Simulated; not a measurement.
**λ, α²F and ρ(T) of MnMo2 in the C11b ordering**

Wanted: the electron–phonon coupling λ, α²F(ω) and the phonon-limited resistivity of MnMo2 in the C11b ordering, on meshes from cheap to dear.

Calculated with an electronic-structure code; DFT PBE, scalar-relativistic, plane waves, PAW, in the first sound run; inputs show where later runs differ.

The structure was built from a prototype and need not be the compound's stable phase.

## 1. Starting point

Symmetry: I4/mmm, No. 139, tetragonal system. Conventional cell: a = 3.071 Å, b = 3.071 Å, c = 9.214 Å, α = 90.00°, β = 90.00°, γ = 90.00°. Nearest to Mn lie 8 Mo at 2.66 Å. Nearest to Mo lie 4 Mn at 2.66 Å and 4 Mo at 2.66 Å. Farther neighbours are not listed.

## 2. Relaxing cell and atoms

The structure is brought to rest under this functional.

input.yaml reads:

```yaml
crystal:
  lattice:
    - [3.07128, 0.0, 0.0]
    - [0.0, 3.07128, 0.0]
    - [1.53564, 1.53564, 4.60692]
  atoms:
    - { symbol: Mn, position: [0.0, 0.0, 0.0], spin: 1.74 }
    - { symbol: Mo, position: [0.66666667, 0.66666667, 0.66666667], spin: -0.12 }
    - { symbol: Mo, position: [0.33333333, 0.33333333, 0.33333333], spin: -0.12 }
kpoints:
  mp_grid: { grid: [10, 10, 10] }
hamiltonian:
  xc: pbe
scf:
  occupations: { method: gaussian, width: 0.1 }
output:
  forces: true
  stress: true
  eigenvalues: true
  populations: true
magnetization:
  spin_polarized: true
relax:
  adjacent_minimum: "off"
  f_tol: 0.005
  max_steps: 80
  cell: { stress_tol: 0.05 }
```

Command:

```sh
$ dft run input.yaml --threads 4 --pin off --max-ram 8192MiB --backend cpu --events-out ev --progress --plain --runs-dir out
```

Numbers of over 12 decimals in the logs are rounded to 6 here.

Output:

```text
Engine: dft, aarch64-unknown-linux-gnu
Pseudopotentials: kind: paw
Pseudopotential: Mn, paw, valence charge 15, recommended cutoff 420 eV (normal), Mn.paw
Pseudopotential: Mo, paw, valence charge 14, recommended cutoff 420 eV (normal), Mo.paw
Functional definition: PBE
  parameter kappa = 0.804
  parameter beta = 0.066725
  exchange = pbe_x(kappa = kappa, mu = beta*pi^2/3)
  correlation = pbe_c(beta = beta)
Crystal: 3 atoms, lattice volume = 43.456 Å³
Basis set: ecut = 420 eV, 859 PW (Γ), exchange–correlation on 48×48×72 points (8 copies of the dense FFT grid, shifted against one another)
Bands: 27, of which v1, the nominal top of the filled ones, is band 22 counted from 1 (21 counted from 0)
Symmetry: 16 space group operations
Space group: I4/mmm (ITA 139), of the structure as read, at distance tolerance 3.5e-5 Å
Magnetic group: BNS 139.531 (UNI 1191), of the structure as read, at distance tolerance 3.5e-5 Å
k-points: 102 of 1000
Non-local potential: Mn, projectors of the file, l = 0: 3, l = 1: 2, l = 2: 3, l = 3: 1
Non-local potential: Mo, projectors of the file, l = 0: 3, l = 1: 2, l = 2: 2, l = 3: 1
PAW form: soft (Blöchl's): semilocal exchange-correlation on the pseudo side does not see the compensation charge
PAW one-centre angular grid: Mn, 590 points (default); XC on 64 Gauss nodes
PAW one-centre angular grid: Mo, 590 points (default); XC on 64 Gauss nodes
Initial density: superposition of atomic densities (chi_scale 0.1, normalization cell, long waves kept (reshape's long-wave potential 0.00 eV rms))
Starting moments: Σ|m| = 1.98 μB on 3 of 3 sites
Initial wavefunctions: pseudopotential atomic-orbital guess
Functional: x = pbe(κ = 0.804, μ = 0.219515), c = pbe(β = 0.066725)
SCF iter   1: F=—  HF=-13812.324826 eV  |F-HF|=—  |Δ(HF+E_count)|=         —  Δρ=6.29e-2 (↑6.23e-2 ↓6.29e-2)  dr2=1.08e1  dr2_m=4.22e-2  M=1.340 μB ∫|m|=1.963 μB  β_m=0.30  ethr=3.10e-3  ⟨swp⟩=4.1  Hψ=18843  notcnv=0
Mixer restart at iter 1: flushing history
preconditioner: auto → Kerker (q_TF=auto, 2.724 Å⁻¹)  [metal: Δε(μ)=0.003 eV  Ē_g=4.572 eV  σ=0.100 eV  W_gap=0.02  n_scr=10 (ndim 8)  ℏωp=24.6 eV  f_vac=0.000  D(μ)=3.95/eV (n_scr^D=48)]
spin=Collinear: Kerker preconditioning applied to the charge; magnetization (m = ρ↑ − ρ↓) channel mixes plain (no charge-response kernel on spin).
SCF iter   2: F=—  HF=-13811.318906 eV  |F-HF|=—  |Δ(HF+E_count)|=    1.01e0  Δρ=4.65e-2 (↑4.57e-2 ↓4.65e-2)  dr2=6.25e0  dr2_m=1.97e-2  M=1.304 μB ∫|m|=1.957 μB  β_m=0.65  ethr=3.10e-3  ⟨swp⟩=2.6  Hψ=10345  notcnv=0  defer=134
SCF iter   3: F=—  HF=-13810.154453 eV  |F-HF|=—  |Δ(HF+E_count)|=    1.16e0  Δρ=1.80e-2 (↑1.80e-2 ↓1.20e-2)  dr2=2.12e-1  dr2_m=8.02e-3  M=1.200 μB ∫|m|=1.908 μB  β_m=0.76  ethr=3.10e-3  ⟨swp⟩=3.9  Hψ=12991  notcnv=0  defer=131
SCF iter   4: F=—  HF=-13810.406175 eV  |F-HF|=—  |Δ(HF+E_count)|=         —  Δρ=1.07e-2 (↑1.07e-2 ↓2.98e-3)  dr2=6.99e-2  dr2_m=7.64e-3  M=1.270 μB ∫|m|=1.986 μB  β_m=0.76  ethr=4.93e-4  ⟨swp⟩=2.5  Hψ=12088  notcnv=0  defer=124
Mixer restart at iter 4: flushing history
SCF iter   5: F=—  HF=-13810.382206 eV  |F-HF|=—  |Δ(HF+E_count)|=   2.40e-2  Δρ=1.96e-2 (↑1.96e-2 ↓5.72e-3)  dr2=2.30e-1  dr2_m=2.14e-2  M=1.158 μB ∫|m|=1.847 μB  β_m=0.47  ethr=1.62e-4  ⟨swp⟩=2.6  Hψ=11276  notcnv=0  defer=122  recentre
SCF iter   6: F=—  HF=-13810.389111 eV  |F-HF|=—  |Δ(HF+E_count)|=   6.91e-3  Δρ=1.78e-3 (↑1.78e-3 ↓1.78e-3)  dr2=3.59e-3  dr2_m=1.59e-4  M=1.228 μB ∫|m|=1.936 μB  β_m=0.77  ethr=1.62e-4  ⟨swp⟩=2.1  Hψ=11388  notcnv=0  defer=122
SCF iter   7: F=—  HF=-13810.402004 eV  |F-HF|=—  |Δ(HF+E_count)|=   1.29e-2  Δρ=1.34e-3 (↑6.01e-4 ↓1.34e-3)  dr2=2.41e-3  dr2_m=1.38e-4  M=1.237 μB ∫|m|=1.953 μB  β_m=0.88  ethr=8.34e-6  ⟨swp⟩=2.8  Hψ=10558  notcnv=0  defer=122
SCF iter   8: F=—  HF=-13810.402194 eV  |F-HF|=—  |Δ(HF+E_count)|=   1.89e-4  Δρ=9.23e-4 (↑9.23e-4 ↓2.23e-4)  dr2=1.83e-4  dr2_m=1.20e-4  M=1.249 μB ∫|m|=1.976 μB  β_m=0.94  ethr=5.60e-6  ⟨swp⟩=2.0  Hψ=7364  notcnv=0  defer=122
SCF iter   9: F=—  HF=-13810.402158 eV  |F-HF|=—  |Δ(HF+E_count)|=   3.58e-5  Δρ=3.82e-4 (↑3.82e-4 ↓1.82e-4)  dr2=1.26e-5  dr2_m=3.02e-5  M=1.250 μB ∫|m|=1.980 μB  β_m=0.97  ethr=4.25e-7  ⟨swp⟩=2.0  Hψ=6689  notcnv=0  defer=122
SCF iter  10: F=—  HF=-13810.402147 eV  |F-HF|=—  |Δ(HF+E_count)|=   1.09e-5  Δρ=3.02e-5 (↑3.02e-5 ↓2.96e-5)  dr2=1.23e-7  dr2_m=3.24e-7  M=1.251 μB ∫|m|=1.984 μB  β_m=0.95  ethr=2.94e-8  ⟨swp⟩=2.0  Hψ=9659  notcnv=0  defer=122
SCF iter  11: F=—  HF=-13810.402147 eV  |F-HF|=—  |Δ(HF+E_count)|=   1.49e-7  Δρ=6.56e-6 (↑6.56e-6 ↓4.12e-6)  dr2=7.03e-9  dr2_m=9.55e-9  M=1.251 μB ∫|m|=1.983 μB  β_m=0.96  ethr=2.87e-10  ⟨swp⟩=2.0  Hψ=9485  notcnv=0  defer=122
SCF iter  12: F=-13810.402147 eV  HF=-13810.402147 eV  |F-HF|=3.93e-9  |Δ(HF+E_count)|=   2.61e-9  Δρ=2.04e-6 (↑2.04e-6 ↓1.39e-6)  dr2=5.06e-9  dr2_m=8.15e-11  M=1.251 μB ∫|m|=1.983 μB  ethr=1.63e-11  ⟨swp⟩=3.7  Hψ=18831  notcnv=0
the search or the solves at the SCF's close seem to have found levels that the self-consistency loop had missed (the run counts 1). By its estimate they hold under 1e-12 electrons; where the run keeps them, the occupations were computed again with them
SCF 1 converged in 12 iterations: F = -13810.402147 eV  dr2 = 5.06e-9
  greatest PAW one-centre occupation: 1.000 electrons in one spin orbital (limit 2), on the Mn atom at site 0 (counted from 0), in its partial waves of l = 0
relax step   1: F+E_penalty+E_count = -13810.40214674 eV  Δ(F+E_penalty+E_count) = +0.000e0 eV  max|allowed force component| = 5.792e-1 eV/Å  Δτ_max = 0.0000 Å  P = -0.176 GPa  Ω = 43.456 Å³  (12 SCF iters, dr2 threshold 1.00e-7 eV, accepted)
Crystal: 3 atoms, lattice volume = 43.335 Å³
Basis set: ecut = 420 eV, 843 PW (Γ), exchange–correlation on 48×48×72 points (8 copies of the dense FFT grid, shifted against one another)
Initial density: handed on by an earlier stage of this run
Starting moments: Σ|m| = 1.98 μB on 3 of 3 sites; this step starts from the density that it was given
Initial wavefunctions: those handed on with the density
iter 1 solved again at ethr=4.41e-5 eV; its pass at ethr=3.10e-3 eV (dr2=1.90e-2 eV) is discarded
SCF iter   1: F=—  HF=-13810.387262 eV  |F-HF|=—  |Δ(HF+E_count)|=         —  Δρ=6.11e-3 (↑6.11e-3 ↓5.65e-3)  dr2=1.93e-2  dr2_m=6.53e-3  M=1.225 μB ∫|m|=1.952 μB  β_m=0.30  ethr=4.41e-5  ⟨swp⟩=1.5  Hψ=33836  notcnv=0
preconditioner: auto → Kerker (q_TF=auto, 2.725 Å⁻¹)  [metal: Δε(μ)=0.008 eV  Ē_g=4.058 eV  σ=0.100 eV  W_gap=0.05  n_scr=10 (ndim 8)  ℏωp=24.6 eV  f_vac=0.000  D(μ)=3.84/eV (n_scr^D=32)]
[...]
SCF iter  14: F=-13810.430246 eV  HF=-13810.430246 eV  |F-HF|=1.82e-12  |Δ(HF+E_count)|=  1.82e-12  Δρ=1.22e-8 (↑1.22e-8 ↓4.13e-9)  dr2=5.90e-14  dr2_m=1.06e-14  M=1.197 μB ∫|m|=1.896 μB  ethr=1.00e-12  ⟨swp⟩=3.8  Hψ=21400  notcnv=0
SCF 3 converged in 14 iterations: F = -13810.430246 eV  dr2 = 5.90e-14
relax step   3: F+E_penalty+E_count = -13810.43024594 eV  Δ(F+E_penalty+E_count) = -2.810e-2 eV  max|allowed force component| = 1.666e-2 eV/Å  Δτ_max = 0.0260 Å  P = -0.646 GPa  Ω = 43.360 Å³  energy of the carried Pulay correction = +3.012e-5 eV  (14 SCF iters, accepted)
[...]
relax step   4: F+E_penalty+E_count = -13810.43064389 eV  Δ(F+E_penalty+E_count) = -3.979e-4 eV  max|allowed force component| = 6.485e-3 eV/Å  Δτ_max = 0.0003 Å  P = +0.178 GPa  Ω = 43.188 Å³  energy of the carried Pulay correction = +8.420e-5 eV  (10 SCF iters, dr2 threshold 3.00e-7 eV, accepted)
[...]
relax step   5: F+E_penalty+E_count = -13810.43065849 eV  Δ(F+E_penalty+E_count) = -1.460e-5 eV  max|allowed force component| = 2.026e-3 eV/Å  Δτ_max = 0.0001 Å  P = -0.001 GPa  Ω = 43.221 Å³  energy of the carried Pulay correction = +7.378e-5 eV  (8 SCF iters, dr2 threshold 1.62e-7 eV, accepted)
Initial wavefunctions: pseudopotential atomic-orbital guess (no wavefunctions were taken with the density)
iter 1 solved again at ethr=3.92e-8 eV; its pass at ethr=3.10e-3 eV (dr2=1.69e-5 eV) is discarded
SCF iter   1: F=—  HF=-13810.430584 eV  |F-HF|=—  |Δ(HF+E_count)|=         —  Δρ=4.09e-5 (↑3.97e-5 ↓4.09e-5)  dr2=1.64e-7  dr2_m=4.11e-9  M=1.176 μB ∫|m|=1.850 μB  β_m=0.65  ethr=3.92e-8  ⟨swp⟩=3.0  Hψ=36501  notcnv=0
preconditioner: auto → none  [metal: Δε(μ)=0.010 eV  Ē_g=4.070 eV  σ=0.100 eV  W_gap=0.06  n_scr=2 (ndim 8)  ℏωp=24.6 eV  f_vac=0.000  D(μ)=3.69/eV (n_scr^D=32)]
SCF iter   2: F=—  HF=-13810.430583 eV  |F-HF|=—  |Δ(HF+E_count)|=   7.98e-7  Δρ=1.58e-5 (↑1.58e-5 ↓1.40e-5)  dr2=5.25e-8  dr2_m=6.55e-9  M=1.176 μB ∫|m|=1.850 μB  β_m=0.49  ethr=3.81e-10  ⟨swp⟩=2.0  Hψ=7627  notcnv=0
SCF iter   3: F=—  HF=-13810.430584 eV  |F-HF|=—  |Δ(HF+E_count)|=   3.14e-7  Δρ=1.04e-5 (↑1.04e-5 ↓8.84e-6)  dr2=2.57e-8  dr2_m=2.70e-9  M=1.176 μB ∫|m|=1.850 μB  β_m=0.42  ethr=1.22e-10  ⟨swp⟩=2.0  Hψ=9997  notcnv=0
SCF iter   4: F=—  HF=-13810.430584 eV  |F-HF|=—  |Δ(HF+E_count)|=   1.73e-7  Δρ=2.50e-6 (↑2.50e-6 ↓2.20e-6)  dr2=1.13e-9  dr2_m=1.41e-10  M=1.176 μB ∫|m|=1.850 μB  β_m=0.59  ethr=5.99e-11  ⟨swp⟩=2.0  Hψ=7464  notcnv=0
SCF iter   5: F=—  HF=-13810.430584 eV  |F-HF|=—  |Δ(HF+E_count)|=   1.97e-8  Δρ=5.23e-7 (↑5.23e-7 ↓4.75e-7)  dr2=2.72e-10  dr2_m=4.09e-11  M=1.176 μB ∫|m|=1.850 μB  β_m=0.55  ethr=2.64e-12  ⟨swp⟩=2.0  Hψ=9439  notcnv=0
SCF iter   6: F=—  HF=-13810.430584 eV  |F-HF|=—  |Δ(HF+E_count)|=  7.33e-10  Δρ=2.89e-7 (↑1.97e-7 ↓2.89e-7)  dr2=4.13e-11  dr2_m=1.51e-11  M=1.176 μB ∫|m|=1.850 μB  β_m=0.76  ethr=1.00e-12  ⟨swp⟩=2.0  Hψ=7498  notcnv=0
SCF iter   7: F=—  HF=-13810.430584 eV  |F-HF|=—  |Δ(HF+E_count)|=  4.82e-10  Δρ=2.24e-7 (↑1.86e-7 ↓2.24e-7)  dr2=3.37e-11  dr2_m=1.43e-11  M=1.176 μB ∫|m|=1.850 μB  β_m=0.84  ethr=1.00e-12  ⟨swp⟩=2.0  Hψ=7311  notcnv=0
SCF iter   8: F=—  HF=-13810.430584 eV  |F-HF|=—  |Δ(HF+E_count)|=  1.46e-10  Δρ=2.91e-7 (↑2.91e-7 ↓1.13e-7)  dr2=1.41e-11  dr2_m=1.49e-11  M=1.176 μB ∫|m|=1.850 μB  β_m=0.92  ethr=1.00e-12  ⟨swp⟩=2.0  Hψ=7497  notcnv=0
SCF iter   9: F=—  HF=-13810.430584 eV  |F-HF|=—  |Δ(HF+E_count)|=  1.09e-11  Δρ=1.82e-7 (↑1.82e-7 ↓2.27e-8)  dr2=1.30e-11  dr2_m=3.25e-12  M=1.176 μB ∫|m|=1.850 μB  β_m=0.96  ethr=1.00e-12  ⟨swp⟩=1.2  Hψ=5566  notcnv=0
SCF iter  10: F=—  HF=-13810.430584 eV  |F-HF|=—  |Δ(HF+E_count)|=  1.27e-11  Δρ=4.51e-8 (↑4.51e-8 ↓2.02e-8)  dr2=2.24e-12  dr2_m=7.28e-14  M=1.176 μB ∫|m|=1.850 μB  β_m=0.90  ethr=1.00e-12  ⟨swp⟩=1.1  Hψ=5527  notcnv=0
SCF iter  11: F=-13810.430584 eV  HF=-13810.430584 eV  |F-HF|=1.82e-12  |Δ(HF+E_count)|=  1.82e-12  Δρ=1.09e-8 (↑1.09e-8 ↓6.39e-9)  dr2=1.05e-13  dr2_m=4.13e-15  M=1.176 μB ∫|m|=1.850 μB  ethr=1.00e-12  ⟨swp⟩=3.3  Hψ=20837  notcnv=0
SCF 6 converged in 11 iterations: F = -13810.430584 eV  dr2 = 1.05e-13
relax step   6: F+E_penalty+E_count = -13810.43058393 eV  Δ(F+E_penalty+E_count) = +7.456e-5 eV  max|allowed force component| = 2.257e-3 eV/Å  Δτ_max = 0.0000 Å  P = -0.000 GPa  Ω = 43.221 Å³  stress off target by 4.12e-4 GPa  SCF on the basis re-selected at this cell (its energy is not comparable with the rows above)  (11 SCF iters)
basis re-selected at this cell: Δ(F+E_penalty+E_count) = +7.456e-5 eV, ΔP = +0.001 GPa vs the last step (what re-selecting the basis moved, of the pressure what is left beyond the Pulay correction that the steps carried, after the strain that the cell walked since its last selection, with what the two solves' SCF thresholds leave and, on support functions, any second-order correction that the steps lacked; it is no m [...]
SCF converged after 11 iterations
Magnetization: 1.1759 μB (22.0880 up, 20.9120 down)
Absolute magnetization: 1.8497 μB (∫|ρ↑−ρ↓|, with the PAW one-centre terms)
Spin contamination: 0.1938 ħ² per cell (⟨S²⟩ above its minimum at these occupations)
Per-site moments (μB) at R_I (Å): [(1.481592, 1.089276), (-0.110440, 1.089276), (-0.110440, 1.089276)]
Free energy (F): -13810.430584 eV
Harris-Foulkes:  -13810.430584 eV  (|F-HF|=1.82e-12)
Internal energy: -13810.412113 eV  (E = F + TS)
E sigma→0 (E₀):  -13810.421348 eV
Entropy (-TS):   -0.018471 eV (-6.157 meV/atom)
Fermi energy:    20.252243 eV
--- Per-component energies (eV) ---
  E_band       = -289.666989
  E_kinetic    = 1188.480042
  E_local      = -3332.188258  (includes V_loc(G=0)·N_el)
  E_nonlocal   = 524.726054
  E_hartree    = 1259.006351
  E_xc         = -481.827434
  E_vxc        = -605.124265  (∫ρ·V_xc dr)
  E_paw        = -7700.624260  (= ΣΔE_a)
  E_vpaw       = -583.573318  (= ΣTr[D̂ρ^β])
  E_aug_tail   = 0.000066  (compensation charges beyond the density's cutoff)
  E_ewald      = -5267.984674
  E_smearing   = -0.018471  (= −TS)
  E_closure    = -0.000000  (closes the sum)
  Σ components = -13810.430584   (vs F -13810.430584, Δ=0.00e0)
--- Forces (eV/Å), atoms counted from 1 ---
  atom   1  Mn     0.00000000     0.00000000     0.00000000
  atom   2  Mo     0.00000000     0.00000000     0.00225698
  atom   3  Mo     0.00000000     0.00000000    -0.00225698
  max |Σ_I F_I| component: 4.34e-19 eV/Å
--- Stress (GPa, compression-positive) ---
       -0.000412       0.000000       0.000000
        0.000000      -0.000412       0.000000
        0.000000       0.000000       0.000409
  P = ⅓ Tr σ = -0.0001 GPa (-0.001 kbar)
--- Band table (eV; the first three rows and the last of 204) ---
  k-point 0 ↑: bands = [... 18 lower, 18.7094, 18.7094, 20.2595, 20.2595, 20.8530, 21.0027, 21.0027, 21.1683, ... 1 higher]
  k-point 1 ↑: bands = [... 18 lower, 18.6992, 18.6992, 19.9818, 19.9818, 20.8420, 21.0901, 21.1186, 21.3709, ... 1 higher]
  k-point 2 ↑: bands = [... 18 lower, 18.6732, 18.6732, 19.5961, 19.5961, 20.8038, 20.8630, 20.8860, 22.0131, ... 1 higher]
  k-point 101 ↓: bands = [... 18 lower, 18.2248, 20.0116, 20.6227, 21.4762, 21.5666, 21.7834, 22.9170, 22.9406, ... 1 higher]
--- Relaxed structure (5 steps of the walk, 4 accepted, 1 SCFs on fresh bases) ---
  F+E_penalty+E_count = -13810.43058393 eV   max|allowed force component| = 2.257e-3 eV/Å   (the final SCF, on the basis selected at the relaxed cell)
  cell:  # Å, volume = 43.2209 Å³
    - [3.089872, 0, 0.0]
    - [0, 3.089872, 0.0]
    - [1.544936, 1.544936, 4.527023]
  atoms:
    - { symbol: Mn, position: [0, 0, 0.0] }
    - { symbol: Mo, position: [0.663801, 0.663801, 0.672398] }
    - { symbol: Mo, position: [0.336199, 0.336199, 0.327602] }
--- Löwdin populations: 3 sites ---
  site symbol       q [e]    m [muB]
     0     Mn     14.6367     1.5525
     1     Mo     14.0274    -0.1753
     2     Mo     14.0274    -0.1753
  spilling = 0.007173 (of n_electrons = 43.000000)
```

Wall time 22 s (4 threads of Arm Neoverse V2, shared host); peak memory 0.51 GiB.

The steps of the relaxation:

```tsv
step	energy less that of the first step (eV)	largest force component (eV/Å)	pressure (GPa)	volume (Å³)
1	0.0000	0.5792	-0.18	43.46
2	0.0069	0.4017	-0.36	43.34
3	-0.0281	0.0167	-0.65	43.36
4	-0.0285	0.0065	0.18	43.19
5	-0.0285	0.0020	0.00	43.22
6*	-0.0284	0.0023	0.00	43.22
```

Relaxation steps marked * repeat the geometry before them on a plane-wave basis chosen anew for their cell, so energy and pressure can jump there. Relaxation step 2 was tried and not accepted.

The run keeps the 16 symmetry operations that it works with, so distortions that break them were not tested.

```tsv
conventional cell, symmetrised	before	after	change
a (Å)	3.071	3.090	+0.6 %
b (Å)	3.071	3.090	+0.6 %
c (Å)	9.214	9.054	-1.7 %
volume (Å³/atom)	14.49	14.41	-0.5 %
```

The atoms that moved most (Å, as changes of fractional coordinates times the final cell):

```tsv
atom	dx	dy	dz	length
Mo3	0.000	0.000	-0.026	0.026
Mo2	0.000	0.000	0.026	0.026
```

The relaxed structure:

```
Mn Mo
1.0
     3.08987    0.00000    0.00000
     0.00000    3.08987    0.00000
     1.54494    1.54494    4.52702
Mn Mo
1 2
Cartesian
  0.0000 0.0000 0.0000
  3.0899 3.0899 3.0440
  1.5449 1.5449 1.4831
```

This step gave:

| Quantity | Value |
| --- | --- |
| magnetization | 1.176 μB |
| absolute magnetization | 1.850 μB |
| site moments | 1.482, -0.1104, -0.1104 μB |
| pressure | -1.38e-4 GPa |
| volume per atom | 14.41 Å³ |
| metallic on mesh | yes |
| gap on the k-mesh | 0 eV |

The largest force is now 0.0023 eV/Å and the largest stress component 4.1e-4 GPa.

## 3. Tight relaxation

Phonons are second derivatives about the minimum, so the remaining forces must be small: the thresholds are tightened.

input.yaml, the sections that differ from step 2:

```yaml
crystal:
  lattice:
    - [3.089871753, 0.0, 0.0]
    - [0.0, 3.089871753, 0.0]
    - [1.5449358765, 1.5449358765, 4.5270229939]
  atoms:
    - { symbol: Mn, position: [0.0, 0.0, 0.0], spin: 1.63 }
    - { symbol: Mo, position: [0.6638011225, 0.6638011225, 0.672397755], spin: -0.12 }
    - { symbol: Mo, position: [0.3361988775, 0.3361988775, 0.327602245], spin: -0.12 }
scf:
  occupations: { method: gaussian, width: 0.15 }
relax:
  adjacent_minimum: "off"
  f_tol: 0.001
  max_steps: 60
  cell: { stress_tol: 0.01 }
# kpoints, hamiltonian, output, magnetization: as in step 2
```

Output:

```text
[the first part of the log is left out]
  E_closure    = 0.000000  (closes the sum)
  Σ components = -13810.442004   (vs F -13810.442004, Δ=0.00e0)
--- Forces (eV/Å), atoms counted from 1 ---
  atom   1  Mn     0.00000000     0.00000000     0.00000000
  atom   2  Mo    -0.00000000     0.00000000    -0.00020442
  atom   3  Mo     0.00000000     0.00000000     0.00020442
  max |Σ_I F_I| component: 1.14e-29 eV/Å
--- Stress (GPa, compression-positive) ---
        0.000902      -0.000000      -0.000000
[...]
--- Relaxed structure (3 steps of the walk, 2 accepted, 1 SCFs on fresh bases) ---
[...]
cell:  # Å, volume = 43.2390 Å³
    - [3.090571, 0, 0.0]
    - [0, 3.090571, 0.0]
    - [1.545286, 1.545286, 4.526871]
  atoms:
    - { symbol: Mn, position: [0, 0, 0.0] }
    - { symbol: Mo, position: [0.663767, 0.663767, 0.672465] }
    - { symbol: Mo, position: [0.336233, 0.336233, 0.327535] }
--- Löwdin populations: 3 sites ---
  site symbol       q [e]    m [muB]
     0     Mn     14.6354     1.5590
     1     Mo     14.0275    -0.1770
     2     Mo     14.0275    -0.1770
  spilling = 0.007200 (of n_electrons = 43.000000)
[key lines of the parts left out:]
P = ⅓ Tr σ = 0.0008 GPa (0.008 kbar)
```

The job ended after 15 s (4 threads; peak memory 0.51 GiB).

Little changed from the start: no atom moved by 0.005 Å and no cell edge by 0.1 %.

Numbers from this step:

* magnetization: 1.178 μB
* absolute magnetization: 1.860 μB
* site moments: 1.488, -0.1117, -0.1117 μB
* pressure: 8.49e-4 GPa

The largest force is now 2.0e-4 eV/Å and the largest stress component 9.0e-4 GPa, small enough for phonons.

(Part 1 of 4 ends here.)

[Logs are printed without paths, hosts, clocks, repeated set-up lines and the standing remarks that a program may print on its own settings, such as how far it seeks lower states.]

[Hosts, paths, dates, database ids (printed as entryN), source tags and the programs' standing remarks are cut or masked in the printed files.]
